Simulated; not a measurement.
# Simulated XPS, UPS and emission spectra of La2In8Rh, part 2 of 4

Wanted: projected DOS of La2In8Rh, weighted into photoemission and X-ray emission spectra, at several levels of theory.

DFT, PBEsol, plane-wave PAW, default files, scalar-relativistic (the session's first sound run).

So far: The starting structure; The base run.

**2. The base run (continued)**

Shapes are the site's partial DOS without matrix elements, which overweights lines from ligand s bands. Table of intensity, Rh L-beta2 by emission energy less the core level's binding energy, zero at the Fermi level; read off at these points:

emission energy less the core level's binding energy (eV), intensity, Rh L-beta2 (% of the unpolarised maximum) and a bar:
```
    -17.0        0.9 
    -16.0        1.2 
    -15.0        1.7 
    -14.0        2.0 
    -13.0        1.8 
    -12.0        2.0 
    -11.0        2.4 
    -10.0        3.0 #
     -9.0        4.1 #
     -8.0        6.0 ##
     -7.0        9.6 ###
     -6.0       16.3 #####
     -5.0       27.3 ########
     -4.0       46.4 ##############
     -3.0       82.9 #########################
     -2.2       99.9 ##############################
     -2.0       98.3 ##############################
     -1.0       67.1 ####################
      0.0       34.0 ##########
      1.0       16.6 #####
```

Sums over each group's atoms; left-over states aren't shared out by site. Site centres, by row:

| group | element | shell | occupied states | centre of occupied part (eV) | centre up to the window's top (eV) |
| --- | --- | --- | --- | --- | --- |
| La1 | La | 6s | 0.8577 | -5.812 | -3.956 |
| La1 | La | 5p | 10.89 | -16.35 | -16.35 |
| La1 | La | 6p | 0.9504 | -8.823 | -8.271 |
| La1 | La | 5d | 5.276 | -2.511 | -0.1037 |
| La1 | La | 4f | 0.3421 | -1.761 | 2.087 |
| In3 | In | 5s | 2.269 | -5.117 | -3.775 |
| In3 | In | 5p | 3.67 | -3.385 | -1.869 |
| In3 | In | 4d | 19.95 | -14.25 | -14.23 |
| In5 | In | 5s | 4.404 | -5.424 | -3.789 |
| In5 | In | 5p | 7.389 | -3.538 | -1.881 |
| In5 | In | 4d | 39.91 | -14.29 | -14.27 |
| In9 | In | 5s | 2.35 | -4.944 | -3.68 |
| In9 | In | 5p | 3.572 | -3.338 | -1.713 |
| In9 | In | 4d | 19.96 | -14.24 | -14.22 |
| Rh11 | Rh | 5s | 0.4355 | -5.981 | -4.863 |
| Rh11 | Rh | 4d | 8.494 | -2.433 | -2.021 |

The broadened DOS, unweighted empty DOS by E, zero at the Fermi level; read off at these points:

```
E (eV)  broadened DOS, unweighted empty DOS (states/eV/cell)
 -0.93                                                3.7e-5
 -0.82                                                2.8e-4
 -0.72                                               0.00168
 -0.53                                                0.0334
 -0.42                                                 0.111
 -0.33                                                 0.304
 -0.23                                                 0.692
 -0.12                                                  1.32
 -0.03                                                  2.16
  0.17                                                  3.87
  0.28                                                  4.49
  0.38                                                  4.96
  0.47                                                  5.36
  0.57                                                  5.76
  0.68                                                  6.13
  0.88                                                  6.39
  0.97                                                  6.25
  1.07                                                  6.08
  1.18                                                  6.06
  1.27                                                  6.37
  1.38                                                  7.15
  1.57                                                  10.5
  1.68                                                  13.3
  1.77                                                  17.3
  1.88                                                  22.7
  1.98                                                  29.0
  2.08                                                  34.5
  2.17                                                  36.8
  2.27                                                  34.8
  2.38                                                  29.7
  2.48                                                  23.7
```

Electrostatic potential energy in the ac plane at fractional y = 0.000, with atoms of La and In and Rh within 0.2 Å of it. With pseudopotentials it is smooth inside the atoms' cores, unlike the true potential.

Ten even steps from '0' (-37 eV) to '9' (15 eV), each cell a mean:
```
00489877889720
46897422368875
99996201137999
99997311258999
88998766789988
34689999999753
20268999998511
51168999998402
12589999998741
77899988899887
99998532468999
99996200137999
99996311148999
99998755689999
56789999999875
11379999998521
61168999998403
11479999998620
56789998999876
99998643578999
99996211148999
89996211148999
13688644578852
00289988999600
```
Columns run along a (4.7 Å; values clipped at the 3rd and 97th percentile), rows up along c (12.3 Å). Atoms in or near the plane, at fractional coordinates: La at (0.00, 0.69), La at (0.00, 0.31), In at (0.50, 0.88), In at (0.50, 0.12), In at (0.50, 0.50), Rh at (0.00, 0.00).

ELF in the ac plane at fractional y = 0.000, with atoms of La and In and Rh within 0.2 Å of it. It is the smooth field of the valence electrons, not physical close to the nuclei.

Values, 24 rows by 14 columns, each cell a mean:
```
0.74 0.65 0.43 0.26 0.31 0.29 0.26 0.25 0.27 0.30 0.29 0.30 0.53 0.71
0.43 0.34 0.26 0.29 0.25 0.23 0.16 0.13 0.19 0.24 0.27 0.27 0.28 0.39
0.25 0.27 0.32 0.29 0.25 0.15 0.01 0.00 0.05 0.21 0.25 0.32 0.30 0.26
0.19 0.22 0.28 0.30 0.27 0.23 0.10 0.07 0.15 0.26 0.28 0.31 0.25 0.20
0.26 0.20 0.16 0.21 0.28 0.29 0.27 0.26 0.28 0.29 0.26 0.17 0.17 0.23
0.78 0.75 0.57 0.25 0.18 0.29 0.37 0.38 0.35 0.24 0.17 0.38 0.66 0.77
0.31 0.61 0.81 0.56 0.17 0.16 0.28 0.32 0.23 0.13 0.29 0.72 0.77 0.46
0.13 0.49 0.80 0.61 0.17 0.12 0.22 0.26 0.17 0.11 0.32 0.76 0.73 0.29
0.74 0.79 0.71 0.35 0.15 0.22 0.32 0.35 0.29 0.17 0.18 0.52 0.77 0.77
0.45 0.37 0.24 0.18 0.26 0.31 0.30 0.30 0.31 0.30 0.22 0.18 0.29 0.42
0.11 0.14 0.23 0.31 0.28 0.26 0.21 0.18 0.23 0.27 0.30 0.29 0.19 0.12
0.22 0.29 0.37 0.32 0.27 0.17 0.02 0.01 0.07 0.23 0.27 0.36 0.34 0.25
0.18 0.24 0.33 0.33 0.27 0.21 0.07 0.04 0.12 0.25 0.28 0.35 0.30 0.20
0.14 0.14 0.17 0.26 0.29 0.28 0.26 0.25 0.27 0.28 0.29 0.22 0.15 0.14
0.68 0.61 0.41 0.19 0.21 0.30 0.34 0.34 0.33 0.27 0.17 0.27 0.50 0.65
0.53 0.72 0.79 0.48 0.15 0.16 0.27 0.31 0.23 0.13 0.23 0.66 0.80 0.64
0.04 0.43 0.80 0.63 0.18 0.12 0.21 0.26 0.17 0.11 0.34 0.77 0.71 0.20
0.60 0.75 0.77 0.45 0.16 0.21 0.34 0.37 0.29 0.16 0.23 0.63 0.80 0.69
0.65 0.56 0.36 0.18 0.23 0.31 0.33 0.33 0.33 0.29 0.18 0.23 0.44 0.61
0.14 0.14 0.17 0.26 0.28 0.27 0.23 0.21 0.25 0.28 0.28 0.22 0.15 0.14
0.25 0.27 0.32 0.30 0.26 0.18 0.04 0.02 0.08 0.24 0.26 0.33 0.30 0.26
0.26 0.25 0.29 0.29 0.25 0.17 0.04 0.02 0.08 0.22 0.25 0.31 0.27 0.25
0.59 0.47 0.31 0.28 0.27 0.25 0.23 0.22 0.24 0.25 0.29 0.27 0.37 0.54
0.77 0.71 0.49 0.26 0.31 0.33 0.29 0.28 0.31 0.34 0.28 0.33 0.60 0.75
```
Columns run along a (4.7 Å), rows up along c (12.3 Å). Atoms in or near the plane, at fractional coordinates: La at (0.00, 0.69), La at (0.00, 0.31), In at (0.50, 0.88), In at (0.50, 0.12), In at (0.50, 0.50), Rh at (0.00, 0.00).

Valence density in the ac plane at fractional y = 0.000, with atoms of La and In and Rh within 0.2 Å of it. It is the smooth field of the valence electrons, not physical close to the nuclei.

Values in e/Å³, 24 rows by 14 columns, each cell a mean:
```
10  6  2  0  0  0  0  0  0  0  0  1  3  8
 2  1  1  0  0  1  3  4  2  1  0  0  1  1
 0  0  0  0  1  3  8 11  6  2  0  0  0  0
 0  0  0  0  1  2  5  6  3  1  0  0  0  0
 0  0  0  0  0  0  1  1  1  0  0  0  0  0
 1  1  1  0  0  0  0  0  0  0  0  0  1  1
 2  2  1  1  0  0  0  0  0  0  0  1  1  2
 1  2  1  1  0  0  0  0  0  0  0  1  2  2
 1  1  1  0  0  0  0  0  0  0  0  0  1  1
 0  0  0  0  0  0  0  0  0  0  0  0  0  0
 0  0  0  0  0  1  2  3  2  1  0  0  0  0
 0  0  0  0  1  3  8 10  6  2  0  0  0  0
 0  0  0  0  1  2  6  7  4  1  0  0  0  0
 0  0  0  0  0  1  1  1  1  0  0  0  0  0
 1  1  0  0  0  0  0  0  0  0  0  0  0  1
 2  2  1  0  0  0  0  0  0  0  0  1  1  2
 1  2  1  1  0  0  0  0  0  0  0  1  2  1
 2  1  1  0  0  0  0  0  0  0  0  1  1  2
 1  1  0  0  0  0  0  0  0  0  0  0  0  1
 0  0  0  0  0  1  2  2  1  0  0  0  0  0
 0  0  0  0  1  3  7  9  5  2  0  0  0  0
 0  0  0  0  1  3  7  9  5  2  0  0  0  0
 4  2  1  0  0  1  1  2  1  0  0  0  1  3
13  8  3  1  0  0  0  0  0  0  0  1  4 10
```
Columns run along a (4.7 Å), rows up along c (12.3 Å). Atoms in or near the plane, at fractional coordinates: La at (0.00, 0.69), La at (0.00, 0.31), In at (0.50, 0.88), In at (0.50, 0.12), In at (0.50, 0.50), Rh at (0.00, 0.00).

Recipe: projected DOS times atomic cross section and asymmetry factor (unpolarised light, 45° from the beam), occupied states only, Fermi edge at 20 K, a Lorentzian width of 0.1 eV growing by 0 eV per eV of binding energy, and a resolution of 0.2 eV. Curves are cut 10 eV under the photon energy, above any shell that the free atom's threshold puts out of reach, or at the lower edge of the window: 11.2 eV at 21.2 eV, 17.9 eV at 150 eV, 17.9 eV at 900 eV, 17.9 eV at 1486.7 eV and 17.9 eV at 5950 eV. A star in tables and legends marks shells that hold the states left over by the projection (0.1 % of the filled ones), a stand-in for orbitals that the files don't project on. Matrix elements of the solid and inelastic losses aren't modelled, nor non-dipole terms, which matter above 3 keV.

How the area divides among the shells (%):

| shell | 21.2 eV | 150 eV | 900 eV | 1486.7 eV | 5950 eV |
| --- | --- | --- | --- | --- | --- |
| La 5p | 0.0 | 8.1 | 3.8 | 5.5 | 17.7 |
| La 5d | 35.0 | 1.2 | 1.1 | 1.2 | 1.3 |
| La 4f | 0.2 | 4.2 | 0.2 | 0.1 | 0.0 |
| In 5s | 0.2 | 2.6 | 1.0 | 1.4 | 5.8 |
| In 5p | 8.5 | 1.6 | 0.8 | 1.1 | 3.1 |
| In 4d | 0.0 | 73.1 | 88.1 | 86.0 | 68.6 |
| Rh 4d | 56.1 | 9.0 | 5.0 | 4.5 | 3.0 |

Cross sections used, in Mb an electron:

```csv
shell,21.2 eV,150 eV,900 eV,1486.7 eV,5950 eV
La 5p,-,0.034,0.0036,0.0016,8.5e-5
La 5d,3.4,0.0094,0.0020,6.5e-4,1.2e-5
La 4f,0.28,0.58,0.0052,8.8e-4,3.1e-6
In 5s,0.0079,0.016,0.0012,5.0e-4,3.6e-5
In 5p,0.37,0.0050,5.8e-4,2.4e-4,1.1e-5
In 4d,-,0.037,0.011,0.0031,4.1e-5
Rh 4d,3.0,0.045,0.0057,0.0015,1.7e-5
```

At the Fermi level the DOS is 4.40 states/eV a cell, and on the broadened curves In 5p holds 45 % of the total there.

**3. With spin–orbit coupling**

This step: DFT, PBEsol, plane-wave PAW, default files, with spin-orbit coupling.

Spin–orbit coupling splits and shifts levels of heavy atoms, so the bands are solved again with spinors.

input.yaml

```yaml
crystal:
  lattice:
    - [4.698, 0.0, 0.0]
    - [0.0, 4.698, 0.0]
    - [0.0, 0.0, 12.344]
  atoms:
    - { symbol: La, position: [0.0, 0.0, 0.69373] }
    - { symbol: La, position: [0.0, 0.0, 0.30627] }
    - { symbol: In, position: [0.5, 0.5, 0.69632] }
    - { symbol: In, position: [0.5, 0.5, 0.30368] }
    - { symbol: In, position: [0.0, 0.5, 0.88212] }
    - { symbol: In, position: [0.5, 0.0, 0.88212] }
    - { symbol: In, position: [0.0, 0.5, 0.11788] }
    - { symbol: In, position: [0.5, 0.0, 0.11788] }
    - { symbol: In, position: [0.0, 0.5, 0.5] }
    - { symbol: In, position: [0.5, 0.0, 0.5] }
    - { symbol: Rh, position: [0.0, 0.0, 0.0] }
kpoints:
  mp_grid: { grid: [8, 8, 4] }
  band_path:
    path:
      - [[0.0, 0.0, 0.0], [0.0, 0.5, 0.0], [0.5, 0.5, 0.0], [0.0, 0.0, 0.0], [0.0, 0.0, 0.5], [0.0, 0.5, 0.5], [0.5, 0.5, 0.5], [0.0, 0.0, 0.5]]
      - [[0.0, 0.5, 0.0], [0.0, 0.5, 0.5]]
      - [[0.5, 0.5, 0.0], [0.5, 0.5, 0.5]]
    npoints: 10
scf:
  occupations: { method: fermi_dirac, width: 0.05 }
  n_extra_bands: 52
hamiltonian:
  xc: pbesol
  pseudopotentials: { kind: paw_fr }
output:
  forces: true
  stress: true
  dos:
    projected: true
    de: 0.05
    e_range: [-30, 12]
    nscf_kmesh: { grid: [12, 12, 6] }
    method: { smearing: { sigma: 0.08, scheme: gaussian } }
  fatbands: true
magnetization:
  noncollinear: true
  spin_orbit: true
```

Launch:

```sh
$ dft run input.yaml --threads 4 --pin off --max-ram 8192MiB --backend cpu --events-out ev --progress --plain --runs-dir out
```

Numbers of over 12 decimals in the logs are rounded to 6 here.

The program printed:

```text
La: projections on atomic orbitals take those of the free atom [Kr 4d10] 4f0 5s2 5p6 5d1 6s2, of charge +0.00 (hamiltonian.pseudopotentials.projection_atoms); the dataset's partial waves leave at most 8.5e-6 of an orbital's norm unspanned inside its sphere
scf.n_extra_bands = 52 over 143 filled bands (N_el = 143.0): the run solves 195 bands
Engine: dft, aarch64-unknown-linux-gnu
Pseudopotentials: kind: paw_fr
Pseudopotential: La, paw_fr, valence charge 11, recommended cutoff 420 eV (normal), La.paw#standard-fr
Pseudopotential: In, paw_fr, valence charge 13, recommended cutoff 420 eV (normal), In.paw#standard-fr
Pseudopotential: Rh, paw_fr, valence charge 17, recommended cutoff 420 eV (normal), Rh.paw#standard-fr
Functional definition: PBEsol
  exchange = pbesol_x
  correlation = pbesol_c
non-collinear run that drives no moment, with spin-orbit: no starting moment large enough to seed its density (crystal.atoms[].spin), no starting occupations that ask for one, no magnetisation constraint and no magnetic field, so the semilocal B_xc is pinned to zero
Crystal: 11 atoms, lattice volume = 272.447 Å³
Basis set: ecut = 420 eV, 5305 PW (Γ), exchange–correlation on 64×64×180 points (8 copies of the dense FFT grid, shifted against one another)
Bands: 195, of which v1, the nominal top of the filled ones, is band 143 counted from 1 (142 counted from 0)
Symmetry: 16 space group operations + 16 with time reversal
Magnetic group: BNS 123.340 (UNI 1000), of the structure as read, at distance tolerance 6.5e-5 Å
k-points: 45 of 256
Projection manifold: j_resolved (fully-relativistic pseudo-atomic orbitals)
Non-local potential: La, projectors of the file, l = 0: 3, l = 1: 4, l = 2: 4, l = 3: 6
Non-local potential: In, projectors of the file, l = 0: 2, l = 1: 4, l = 2: 4, l = 3: 4
Non-local potential: Rh, projectors of the file, l = 0: 3, l = 1: 4, l = 2: 4, l = 3: 2
PAW form: soft (Blöchl's): semilocal exchange-correlation on the pseudo side does not see the compensation charge
PAW frozen core: La, regenerated for the run's functional, and the local potential with it (the file was generated under x = pbe(κ = 0.804, μ = 0.219515), c = pbe(β = 0.066725))
PAW frozen core: In, regenerated for the run's functional, and the local potential with it (the file was generated under x = pbe(κ = 0.804, μ = 0.219515), c = pbe(β = 0.066725))
PAW frozen core: Rh, regenerated for the run's functional, and the local potential with it (the file was generated under x = pbe(κ = 0.804, μ = 0.219515), c = pbe(β = 0.066725))
PAW one-centre angular grid: La, 590 points (default); XC on 64 Gauss nodes
PAW one-centre angular grid: In, 590 points (default); XC on 64 Gauss nodes
PAW one-centre angular grid: Rh, 590 points (default); XC on 64 Gauss nodes
[...]
SCF iter   3: F=—  HF=-62906.904377 eV  |F-HF|=—  |Δ(HF+E_count)|=    6.59e0  Δρ=7.21e-2  dr2=4.24e1  dr2_m=0.00e0 (ungated)  ethr=3.10e-3  |M|=0.00e0 ∫|m|=0.00e0 μB  |m|>n=0.0e0 m-floor=0.0e0 τ_xc=0.0e0  β_m=0.49  ⟨swp⟩=2.6  Hψ=17122  notcnv=0  defer=1799
SCF iter   4: F=—  HF=-62899.063382 eV  |F-HF|=—  |Δ(HF+E_count)|=    7.84e0  Δρ=2.07e-2  dr2=1.62e1  dr2_m=0.00e0 (ungated)  ethr=3.10e-3  |M|=0.00e0 ∫|m|=0.00e0 μB  |m|>n=0.0e0 m-floor=0.0e0 τ_xc=0.0e0  β_m=0.54  ⟨swp⟩=4.2  Hψ=17708  notcnv=0  defer=1745
SCF iter   5: F=—  HF=-62903.684011 eV  |F-HF|=—  |Δ(HF+E_count)|=    4.62e0  Δρ=2.45e-1  dr2=3.44e2  dr2_m=0.00e0 (ungated)  ethr=3.10e-3  |M|=0.00e0 ∫|m|=0.00e0 μB  |m|>n=0.0e0 m-floor=0.0e0 τ_xc=0.0e0  β_m=0.77  ⟨swp⟩=5.4  Hψ=27325  notcnv=0  defer=1264  recentre
SCF iter   6: F=—  HF=-62901.407918 eV  |F-HF|=—  |Δ(HF+E_count)|=    2.28e0  Δρ=4.56e-2  dr2=8.39e0  dr2_m=0.00e0 (ungated)  ethr=3.10e-3  |M|=0.00e0 ∫|m|=0.00e0 μB  |m|>n=0.0e0 m-floor=0.0e0 τ_xc=0.0e0  β_m=0.64  ⟨swp⟩=8.7  Hψ=26229  notcnv=0  defer=849
SCF iter   7: F=—  HF=-62900.087069 eV  |F-HF|=—  |Δ(HF+E_count)|=    1.32e0  Δρ=3.84e-2  dr2=5.78e0  dr2_m=0.00e0 (ungated)  ethr=3.10e-3  |M|=0.00e0 ∫|m|=0.00e0 μB  |m|>n=0.0e0 m-floor=0.0e0 τ_xc=0.0e0  β_m=0.82  ⟨swp⟩=3.4  Hψ=11051  notcnv=0  defer=1724
SCF iter   8: F=—  HF=-62898.528785 eV  |F-HF|=—  |Δ(HF+E_count)|=    1.56e0  Δρ=2.48e-2  dr2=3.03e0  dr2_m=0.00e0 (ungated)  ethr=3.10e-3  |M|=0.00e0 ∫|m|=0.00e0 μB  |m|>n=0.0e0 m-floor=0.0e0 τ_xc=0.0e0  β_m=0.91  ⟨swp⟩=2.9  Hψ=15223  notcnv=0  defer=1789
SCF iter   9: F=—  HF=-62898.256121 eV  |F-HF|=—  |Δ(HF+E_count)|=   2.73e-1  Δρ=2.24e-2  dr2=2.92e0  dr2_m=0.00e0 (ungated)  ethr=2.12e-3  |M|=0.00e0 ∫|m|=0.00e0 μB  |m|>n=0.0e0 m-floor=0.0e0 τ_xc=0.0e0  β_m=0.95  ⟨swp⟩=2.7  Hψ=8186  notcnv=0  defer=1789
SCF iter  10: F=—  HF=-62898.198468 eV  |F-HF|=—  |Δ(HF+E_count)|=   5.77e-2  Δρ=2.15e-2  dr2=2.43e0  dr2_m=0.00e0 (ungated)  ethr=2.04e-3  |M|=0.00e0 ∫|m|=0.00e0 μB  |m|>n=0.0e0 m-floor=0.0e0 τ_xc=0.0e0  β_m=0.81  ⟨swp⟩=1.3  Hψ=8776  notcnv=0  defer=1775
[...]
SCF iter  16: F=—  HF=-62897.412332 eV  |F-HF|=—  |Δ(HF+E_count)|=   5.32e-5  Δρ=1.37e-4  dr2=1.03e-4  dr2_m=0.00e0 (ungated)  ethr=2.09e-7  |M|=0.00e0 ∫|m|=0.00e0 μB  |m|>n=0.0e0 m-floor=0.0e0 τ_xc=0.0e0  β_m=0.96  ⟨swp⟩=3.0  Hψ=14303  notcnv=0  defer=1732
SCF iter  17: F=—  HF=-62897.412309 eV  |F-HF|=—  |Δ(HF+E_count)|=   2.24e-5  Δρ=3.45e-5  dr2=6.37e-6  dr2_m=0.00e0 (ungated)  ethr=7.18e-8  |M|=0.00e0 ∫|m|=0.00e0 μB  |m|>n=0.0e0 m-floor=0.0e0 τ_xc=0.0e0  β_m=0.90  ⟨swp⟩=2.0  Hψ=13353  notcnv=0  defer=1729
SCF iter  18: F=—  HF=-62897.412449 eV  |F-HF|=—  |Δ(HF+E_count)|=   1.40e-4  Δρ=2.13e-5  dr2=2.97e-6  dr2_m=0.00e0 (ungated)  ethr=4.46e-9  |M|=0.00e0 ∫|m|=0.00e0 μB  |m|>n=0.0e0 m-floor=0.0e0 τ_xc=0.0e0  β_m=0.73  ⟨swp⟩=2.0  Hψ=14813  notcnv=0  defer=1729
SCF iter  19: F=—  HF=-62897.412449 eV  |F-HF|=—  |Δ(HF+E_count)|=   2.31e-7  Δρ=4.05e-6  dr2=1.03e-7  dr2_m=0.00e0 (ungated)  ethr=2.07e-9  |M|=0.00e0 ∫|m|=0.00e0 μB  |m|>n=0.0e0 m-floor=0.0e0 τ_xc=0.0e0  β_m=0.82  ⟨swp⟩=2.0  Hψ=8421  notcnv=0  defer=1729
SCF iter  20: F=-62897.412449 eV  HF=-62897.412449 eV  |F-HF|=1.95e-8  |Δ(HF+E_count)|=   8.34e-9  Δρ=1.89e-6  dr2=2.38e-8  dr2_m=0.00e0 (ungated)  ethr=6.99e-11  |M|=0.00e0 ∫|m|=0.00e0 μB  |m|>n=0.0e0 m-floor=0.0e0 τ_xc=0.0e0  ⟨swp⟩=12.1  Hψ=51740  notcnv=0
SCF 1 converged in 20 iterations: F = -62897.412449 eV  dr2 = 2.38e-8
[...]
NSCF: frozen V_eff on 93 k-points
```

Wall time 17 min (4 threads of Arm Neoverse V2, shared host); peak memory 6.2 GiB.

The run was cut off at the time limit after its SCF cycle had converged; no result of it is taken.

(Part 2 of 4 ends here.)

[Logs are printed without paths, hosts, clocks, repeated set-up lines and the standing remarks that a program may print on its own settings, such as how far it seeks lower states.]

[Hosts, paths, dates, database ids (printed as entryN), source tags and the programs' standing remarks are cut or masked in the printed files.]

[Maps of the electrostatic potential energy from the program leave out the sawtooth potential of an applied field or a dipole correction, so their vacuum need not be flat; work functions include it.]

[Peak lists hold at most the 14 tallest peaks of each spectrum; further lines can be left out.]
